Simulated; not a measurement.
**How the conductance of Rh/LiH/Pt changes with thickness**

Wanted: T(E), the conductance and its decay constant for Rh/LiH/Pt. The lower electrode is Rh fcc(001), the upper one Pt fcc(001); the barrier is LiH rock salt(001) (non-polar). In the first transport cell, after relaxation, the nearest pair of electrode and barrier is Rh–Li at 2.94 Å, along the normal, at the lower face and Pt–Li at 2.93 Å, along the normal, at the upper one. All share a net of side 2.772 Å, which strains the lower electrode by +2.4 %, the upper one by -1.2 % and the barrier by -2.2 %, against typed lattice constants near PBE's. The first steps treat the bulk electrodes alone.

Calculated with an electronic-structure code; PBE DFT, plane waves, PAW files, in the first sound run; inputs show where later runs differ.

## Step 1: Set-up

Symmetry: I4/mmm, No. 139, tetragonal system. The conventional cell has a = 2.772 Å, b = 2.772 Å, c = 3.767 Å, α = 90.00°, β = 90.00°, γ = 90.00°. Nearest to Rh lie 12 Rh at 2.72 to 2.77 Å.

## Step 2: The strained electrode, electrode Rh fcc(001)

The electrode is held to the junction's net and relaxed along the normal; its spacing is used for the ideal lead layers.

The input, input.yaml:

```yaml
crystal:
  lattice:
    - [2.772, 0.0, 0.0]
    - [0.0, 2.772, 0.0]
    - [0.0, 0.0, 3.7668600036]
  atoms:
    - { symbol: Rh, position: [0.0, 0.0, 0.0] }
    - { symbol: Rh, position: [0.5, 0.5, 0.5] }
kpoints:
  mp_grid: { grid: [12, 12, 8] }
scf:
  occupations: { method: fermi_dirac, width: 0.1 }
  max_iter: 150
hamiltonian:
  xc: pbe
relax:
  f_tol: 0.01
  max_steps: 40
  cell: { fix: [a, b, angles] }
```

Launch:

```console
$ dft run input.yaml --threads 4 --pin off --max-ram 12288MiB --backend cpu --events-out ev --progress --plain --runs-dir out
```

Numbers of over 12 decimals in the logs are rounded to 6 here.

The log of the run:

```text
Engine: dft, aarch64-unknown-linux-gnu
Pseudopotentials: kind: paw
Pseudopotential: Rh, paw, valence charge 17, recommended cutoff 420 eV (normal), Rh.paw
Functional definition: PBE
  parameter kappa = 0.804
  parameter beta = 0.066725
  exchange = pbe_x(kappa = kappa, mu = beta*pi^2/3)
  correlation = pbe_c(beta = beta)
Crystal: 2 atoms, lattice volume = 28.944 Å³
Basis set: ecut = 420 eV, 553 PW (Γ), exchange–correlation on 40×40×54 points (8 copies of the dense FFT grid, shifted against one another)
Bands: 21, of which v1, the nominal top of the filled ones, is band 17 counted from 1 (16 counted from 0)
Symmetry: 32 space group operations
Space group: I4/mmm (ITA 139), of the structure as read, at distance tolerance 3.1e-5 Å
k-points: 140 of 1152
Non-local potential: Rh, projectors of the file, l = 0: 3, l = 1: 2, l = 2: 2, l = 3: 1
PAW form: soft (Blöchl's): semilocal exchange-correlation on the pseudo side does not see the compensation charge
PAW one-centre angular grid: Rh, 590 points (default); XC on 64 Gauss nodes
Initial density: superposition of atomic densities (neutral atoms: chi_scale 0, normalization atom), corrected by the library's trained network
Initial wavefunctions: pseudopotential atomic-orbital guess
Functional: x = pbe(κ = 0.804, μ = 0.219515), c = pbe(β = 0.066725)
SCF iter   1: F=—  HF=-12805.786152 eV  |F-HF|=—  |Δ(HF+E_count)|=         —  Δρ=2.75e-3  dr2=4.24e-4  ethr=1.77e-3  ⟨swp⟩=4.7  Hψ=11332  notcnv=0
preconditioner: auto → none  [metal: Δε(μ)=0.007 eV  Ē_g=7.116 eV  σ=0.100 eV  W_gap=0.02  n_scr=6 (ndim 8)  ℏωp=29.3 eV  f_vac=0.000  D(μ)=2.81/eV (n_scr^D=36)  sad-step TF]
SCF iter   2: F=—  HF=-12805.787592 eV  |F-HF|=—  |Δ(HF+E_count)|=   1.44e-3  Δρ=1.52e-3  dr2=1.23e-4  ethr=1.25e-6  ⟨swp⟩=2.4  Hψ=6681  notcnv=0
SCF iter   3: F=—  HF=-12805.787675 eV  |F-HF|=—  |Δ(HF+E_count)|=   8.25e-5  Δρ=3.40e-4  dr2=2.92e-5  ethr=3.61e-7  ⟨swp⟩=2.0  Hψ=4200  notcnv=0
SCF iter   4: F=—  HF=-12805.787696 eV  |F-HF|=—  |Δ(HF+E_count)|=   2.10e-5  Δρ=1.03e-4  dr2=1.82e-6  ethr=8.58e-8  ⟨swp⟩=2.1  Hψ=4124  notcnv=0
SCF iter   5: F=—  HF=-12805.787694 eV  |F-HF|=—  |Δ(HF+E_count)|=   2.03e-6  Δρ=2.97e-5  dr2=2.12e-7  ethr=5.35e-9  ⟨swp⟩=2.0  Hψ=4157  notcnv=0
SCF iter   6: F=-12805.787694 eV  HF=-12805.787694 eV  |F-HF|=1.73e-8  |Δ(HF+E_count)|=   5.44e-8  Δρ=9.98e-6  dr2=2.38e-8  ethr=2.94e-10  ⟨swp⟩=4.0  Hψ=8943  notcnv=0
SCF 1 converged in 6 iterations: F = -12805.787694 eV  dr2 = 2.38e-8
  greatest PAW one-centre occupation: 1.000 electrons in one spin orbital (limit 2), on the Rh atom at site 1 (counted from 0), in its partial waves of l = 0
relax step   1: F+E_penalty+E_count = -12805.78769365 eV  Δ(F+E_penalty+E_count) = +0.000e0 eV  max|allowed force component| = 7.889e-29 eV/Å  Δτ_max = 0.0000 Å  P = -6.557 GPa  Ω = 28.944 Å³  fix = [a, b, alpha, beta, gamma]  reactions: a -9.174, b -9.174 GPa  (6 SCF iters, dr2 threshold 1.00e-7 eV, accepted)
Crystal: 2 atoms, lattice volume = 28.769 Å³
Initial density: handed on by an earlier stage of this run
Initial wavefunctions: those handed on with the density
iter 1 solved again at ethr=5.27e-7 eV; its pass at ethr=3.10e-3 eV (dr2=1.79e-4 eV) is discarded
SCF iter   1: F=—  HF=-12805.787984 eV  |F-HF|=—  |Δ(HF+E_count)|=         —  Δρ=7.42e-4  dr2=9.76e-5  ethr=5.27e-7  ⟨swp⟩=2.7  Hψ=15791  notcnv=0
preconditioner: auto → none  [metal: Δε(μ)=0.011 eV  Ē_g=7.159 eV  σ=0.100 eV  W_gap=0.03  n_scr=6 (ndim 8)  ℏωp=29.4 eV  f_vac=0.000  D(μ)=2.78/eV (n_scr^D=36)]
SCF iter   2: F=—  HF=-12805.787993 eV  |F-HF|=—  |Δ(HF+E_count)|=   8.64e-6  Δρ=3.09e-4  dr2=6.35e-6  ethr=2.87e-7  ⟨swp⟩=2.1  Hψ=4206  notcnv=0
SCF iter   3: F=—  HF=-12805.787994 eV  |F-HF|=—  |Δ(HF+E_count)|=   1.12e-6  Δρ=1.09e-4  dr2=9.13e-7  ethr=1.87e-8  ⟨swp⟩=1.3  Hψ=3259  notcnv=0
iter 4 did not close the SCF: its close was put off for the readings that it lacked (scf_convergence_deferred on its scf_iter line)
SCF iter   4: F=-12805.787994 eV  HF=-12805.787994 eV  |F-HF|=2.99e-9  |Δ(HF+E_count)|=   2.42e-7  Δρ=7.41e-6  dr2=6.78e-9  ethr=2.69e-9  ⟨swp⟩=2.6  Hψ=4887  notcnv=0
iter 5 did not close the SCF: its close was put off for the readings that it lacked (scf_convergence_deferred on its scf_iter line)
SCF iter   5: F=-12805.787994 eV  HF=-12805.787994 eV  |F-HF|=1.86e-10  |Δ(HF+E_count)|=  8.37e-11  Δρ=2.36e-6  dr2=2.82e-10  ethr=1.99e-11  ⟨swp⟩=2.1  Hψ=4880  notcnv=0
SCF iter   6: F=-12805.787994 eV  HF=-12805.787994 eV  |F-HF|=3.64e-12  |Δ(HF+E_count)|=  2.07e-10  Δρ=1.78e-7  dr2=4.47e-12  ethr=1.00e-12  ⟨swp⟩=1.0  Hψ=7961  notcnv=0
SCF 2 converged in 6 iterations: F = -12805.787994 eV  dr2 = 4.47e-12
relax step   2: F+E_penalty+E_count = -12805.78799398 eV  Δ(F+E_penalty+E_count) = -3.003e-4 eV  max|allowed force component| = 7.041e-29 eV/Å  Δτ_max = 0.0000 Å  P = -5.129 GPa  Ω = 28.769 Å³  energy of the carried Pulay correction = +1.122e-4 eV  fix = [a, b, alpha, beta, gamma]  reactions: a -8.191, b -8.191 GPa  (6 SCF iters, dr2 threshold 2.00e-7 eV, accepted)
Crystal: 2 atoms, lattice volume = 28.844 Å³
iter 1 solved again at ethr=9.18e-8 eV; its pass at ethr=3.10e-3 eV (dr2=3.12e-5 eV) is discarded
SCF iter   1: F=—  HF=-12805.788153 eV  |F-HF|=—  |Δ(HF+E_count)|=         —  Δρ=3.16e-4  dr2=1.73e-5  ethr=9.18e-8  ⟨swp⟩=3.2  Hψ=15565  notcnv=0
preconditioner: auto → none  [metal: Δε(μ)=0.005 eV  Ē_g=7.144 eV  σ=0.100 eV  W_gap=0.01  n_scr=6 (ndim 8)  ℏωp=29.3 eV  f_vac=0.000  D(μ)=2.79/eV (n_scr^D=36)]
SCF iter   2: F=—  HF=-12805.788177 eV  |F-HF|=—  |Δ(HF+E_count)|=   2.40e-5  Δρ=1.32e-4  dr2=1.16e-6  ethr=5.10e-8  ⟨swp⟩=2.1  Hψ=4237  notcnv=0
iter 3 did not close the SCF: its close was put off for the readings that it lacked (scf_convergence_deferred on its scf_iter line)
SCF iter   3: F=-12805.788177 eV  HF=-12805.788177 eV  |F-HF|=2.75e-8  |Δ(HF+E_count)|=   2.36e-7  Δρ=4.59e-5  dr2=1.58e-7  ethr=3.42e-9  ⟨swp⟩=1.1  Hψ=3006  notcnv=0
iter 4 did not close the SCF: its close was put off for the readings that it lacked (scf_convergence_deferred on its scf_iter line)
SCF iter   4: F=-12805.788177 eV  HF=-12805.788177 eV  |F-HF|=4.22e-10  |Δ(HF+E_count)|=   4.63e-8  Δρ=2.98e-6  dr2=1.01e-9  ethr=4.66e-10  ⟨swp⟩=2.7  Hψ=5025  notcnv=0
iter 5 did not close the SCF: its close was put off for the readings that it lacked (scf_convergence_deferred on its scf_iter line)
SCF iter   5: F=-12805.788177 eV  HF=-12805.788177 eV  |F-HF|=3.27e-11  |Δ(HF+E_count)|=  3.64e-11  Δρ=1.02e-6  dr2=5.34e-11  ethr=2.96e-12  ⟨swp⟩=2.1  Hψ=4856  notcnv=0
SCF iter   6: F=-12805.788177 eV  HF=-12805.788177 eV  |F-HF|=1.82e-12  |Δ(HF+E_count)|=  4.00e-11  Δρ=5.42e-8  dr2=4.71e-13  ethr=1.00e-12  ⟨swp⟩=1.0  Hψ=6440  notcnv=0
SCF 3 converged in 6 iterations: F = -12805.788177 eV  dr2 = 4.71e-13
relax step   3: F+E_penalty+E_count = -12805.78817685 eV  Δ(F+E_penalty+E_count) = -1.829e-4 eV  max|allowed force component| = 4.082e-29 eV/Å  Δτ_max = 0.0000 Å  P = -5.750 GPa  Ω = 28.844 Å³  energy of the carried Pulay correction = +6.399e-5 eV  fix = [a, b, alpha, beta, gamma]  reactions: a -8.620, b -8.620 GPa  (6 SCF iters, dr2 threshold 2.00e-7 eV, accepted)
Initial wavefunctions: pseudopotential atomic-orbital guess (no wavefunctions were taken with the density)
iter 1 solved again at ethr=2.13e-8 eV; its pass at ethr=3.10e-3 eV (dr2=7.23e-6 eV) is discarded
SCF iter   1: F=—  HF=-12805.788097 eV  |F-HF|=—  |Δ(HF+E_count)|=         —  Δρ=1.11e-5  dr2=5.42e-9  ethr=2.13e-8  ⟨swp⟩=3.4  Hψ=20221  notcnv=0
SCF iter   2: F=—  HF=-12805.788125 eV  |F-HF|=—  |Δ(HF+E_count)|=   2.79e-5  Δρ=4.48e-6  dr2=7.65e-10  ethr=1.59e-11  ⟨swp⟩=2.3  Hψ=5458  notcnv=0
SCF iter   3: F=—  HF=-12805.788125 eV  |F-HF|=—  |Δ(HF+E_count)|=  8.49e-10  Δρ=8.86e-7  dr2=2.84e-11  ethr=2.25e-12  ⟨swp⟩=2.4  Hψ=5076  notcnv=0
iter 4 did not close the SCF: its close was put off for the readings that it lacked (scf_convergence_deferred on its scf_iter line)
SCF iter   4: F=-12805.788125 eV  HF=-12805.788125 eV  |F-HF|=1.82e-12  |Δ(HF+E_count)|=  7.82e-11  Δρ=1.21e-7  dr2=1.58e-12  ethr=1.00e-12  ⟨swp⟩=1.0  Hψ=2940  notcnv=0
iter 5 did not close the SCF: its close was put off for the readings that it lacked (scf_convergence_deferred on its scf_iter line)
SCF iter   5: F=-12805.788125 eV  HF=-12805.788125 eV  |F-HF|=0.00e0  |Δ(HF+E_count)|=    0.00e0  Δρ=3.97e-8  dr2=1.90e-13  ethr=1.00e-12  ⟨swp⟩=1.0  Hψ=2940  notcnv=0
iter 6 did not close the SCF: its close was put off for the readings that it lacked (scf_convergence_deferred on its scf_iter line)
SCF iter   6: F=-12805.788125 eV  HF=-12805.788125 eV  |F-HF|=0.00e0  |Δ(HF+E_count)|=    0.00e0  Δρ=2.99e-9  dr2=6.85e-16  ethr=1.00e-12  ⟨swp⟩=1.0  Hψ=2940  notcnv=0
iter 7 did not close the SCF: its close was put off for the readings that it lacked (scf_convergence_deferred on its scf_iter line)
SCF iter   7: F=-12805.788125 eV  HF=-12805.788125 eV  |F-HF|=3.64e-12  |Δ(HF+E_count)|=  3.64e-12  Δρ=6.06e-10  dr2=2.60e-17  ethr=1.00e-12  ⟨swp⟩=1.0  Hψ=2940  notcnv=0
SCF iter   8: F=-12805.788125 eV  HF=-12805.788125 eV  |F-HF|=0.00e0  |Δ(HF+E_count)|=  1.82e-12  Δρ=1.32e-10  dr2=4.58e-18  ethr=1.00e-12  ⟨swp⟩=2.0  Hψ=7316  notcnv=0
SCF 4 converged in 8 iterations: F = -12805.788125 eV  dr2 = 4.58e-18
relax step   4: F+E_penalty+E_count = -12805.78812506 eV  Δ(F+E_penalty+E_count) = +5.179e-5 eV  max|allowed force component| = 3.747e-29 eV/Å  Δτ_max = 0.0000 Å  P = -5.749 GPa  Ω = 28.844 Å³  fix = [a, b, alpha, beta, gamma]  reactions: a -8.619, b -8.619 GPa  stress off target by 1.03e-2 GPa on what of the cell is left free  SCF on the basis re-selected at this cell (its energy is not comparable with the rows above)  (8 SCF iters)
basis re-selected at this cell: Δ(F+E_penalty+E_count) = +5.179e-5 eV, ΔP = +0.000 GPa vs the last step (what re-selecting the basis moved, of the pressure what is left beyond the Pulay correction that the steps carried, after the strain that the cell walked since its last selection, with what the two solves' SCF thresholds leave and, on support functions, any second-order correction that the steps lacked; it is no m [...]
SCF converged after 8 iterations
Free energy (F): -12805.788125 eV
Harris-Foulkes:  -12805.788125 eV  (|F-HF|=0.00e0)
Internal energy: -12805.693161 eV  (E = F + TS)
E sigma→0 (E₀):  -12805.740643 eV
Entropy (-TS):   -0.094964 eV (-47.482 meV/atom)
Fermi energy:    21.038948 eV
--- Per-component energies (eV) ---
  E_band       = -209.941968
  E_kinetic    = 1143.971451
  E_local      = -3243.759981  (includes V_loc(G=0)·N_el)
  E_nonlocal   = 709.252714
  E_hartree    = 1139.217785
  E_xc         = -442.819861
  E_vxc        = -555.799253  (∫ρ·V_xc dr)
  E_paw        = -7173.712433  (= ΣΔE_a)
  E_vpaw       = -542.044215  (= ΣTr[D̂ρ^β])
  E_aug_tail   = 0.001746  (compensation charges beyond the density's cutoff)
  E_ewald      = -4937.844582
  E_smearing   = -0.094964  (= −TS)
  E_closure    = 0.000000  (closes the sum)
  Σ components = -12805.788125   (vs F -12805.788125, Δ=0.00e0)
--- Forces (eV/Å), atoms counted from 1 ---
  atom   1  Rh    -0.00000000    -0.00000000     0.00000000
  atom   2  Rh     0.00000000    -0.00000000    -0.00000000
  max |Σ_I F_I| component: 7.65e-29 eV/Å
--- Stress (GPa, compression-positive) ---
       -8.619076      -0.000000       0.000000
       -0.000000      -8.619076       0.000000
        0.000000       0.000000      -0.010258
  P = ⅓ Tr σ = -5.7495 GPa (-57.495 kbar)
--- Relaxed structure (3 steps of the walk, 3 accepted, 1 SCFs on fresh bases) ---
  F+E_penalty+E_count = -12805.78812506 eV   max|allowed force component| = 3.747e-29 eV/Å   (the final SCF, on the basis selected at the relaxed cell)
  cell:  # Å, volume = 28.8441 Å³
    - [2.772, 0.0, 0.0]
    - [0.0, 2.772, 0.0]
    - [0.0, 0.0, 3.753796]
  atoms:
    - { symbol: Rh, position: [0.0, 0.0, 0.0] }
    - { symbol: Rh, position: [0.500000, 0.500000, 0.500000] }
```

It took 3.9 s on 4 threads of Arm Neoverse V1, shared host; peak memory 0.37 GiB; 14 s of CPU time.

The steps of the relaxation:

| step | energy less that of the first step (eV) | largest force component (eV/Å) | pressure (GPa) | volume (Å³) |
| --- | --- | --- | --- | --- |
| 1 | 0.0000 | 0.0000 | -6.56 | 28.94 |
| 2 | -0.0003 | 0.0000 | -5.13 | 28.77 |
| 3 | -0.0005 | 0.0000 | -5.75 | 28.84 |
| 4* | -0.0004 | 0.0000 | -5.75 | 28.84 |

Relaxation steps marked * repeat the geometry before them on a plane-wave basis chosen anew for their cell, so energy and pressure can jump there.

Forces are held to the 32 operations that the run works with; a distortion that breaks them can't arise in this run.

| conventional cell, symmetrised | before | after | change |
| --- | --- | --- | --- |
| a (Å) | 2.772 | 2.772 | +0.0 % |
| b (Å) | 2.772 | 2.772 | +0.0 % |
| c (Å) | 3.767 | 3.754 | -0.3 % |
| volume (Å³/atom) | 14.47 | 14.42 | -0.3 % |

Final coordinates:

```cif
data_structure
_symmetry_space_group_name_H-M 'P 1'
_symmetry_Int_Tables_number 1
_cell_length_a 2.7720
_cell_length_b 2.7720
_cell_length_c 3.7538
_cell_angle_alpha 90.000
_cell_angle_beta 90.000
_cell_angle_gamma 90.000
_cell_volume 28.84
loop_
_atom_site_label
_atom_site_type_symbol
_atom_site_fract_x
_atom_site_fract_y
_atom_site_fract_z
_atom_site_occupancy
Rh1 Rh 0.00000 0.00000 0.00000 1
Rh2 Rh 0.50000 0.50000 0.50000 1
```

Numbers from this step:

```
free energy  : -12805.7881 eV
Fermi energy : 21.04 eV
pressure     : -5.749 GPa
```

(Part 1 of 6 ends here.)

[Logs are printed without paths, hosts, clocks, repeated set-up lines and the standing remarks that a program may print on its own settings, such as how far it seeks lower states.]

[Hosts, paths, dates, database ids (printed as entryN), source tags and the programs' standing remarks are cut or masked in the printed files.]
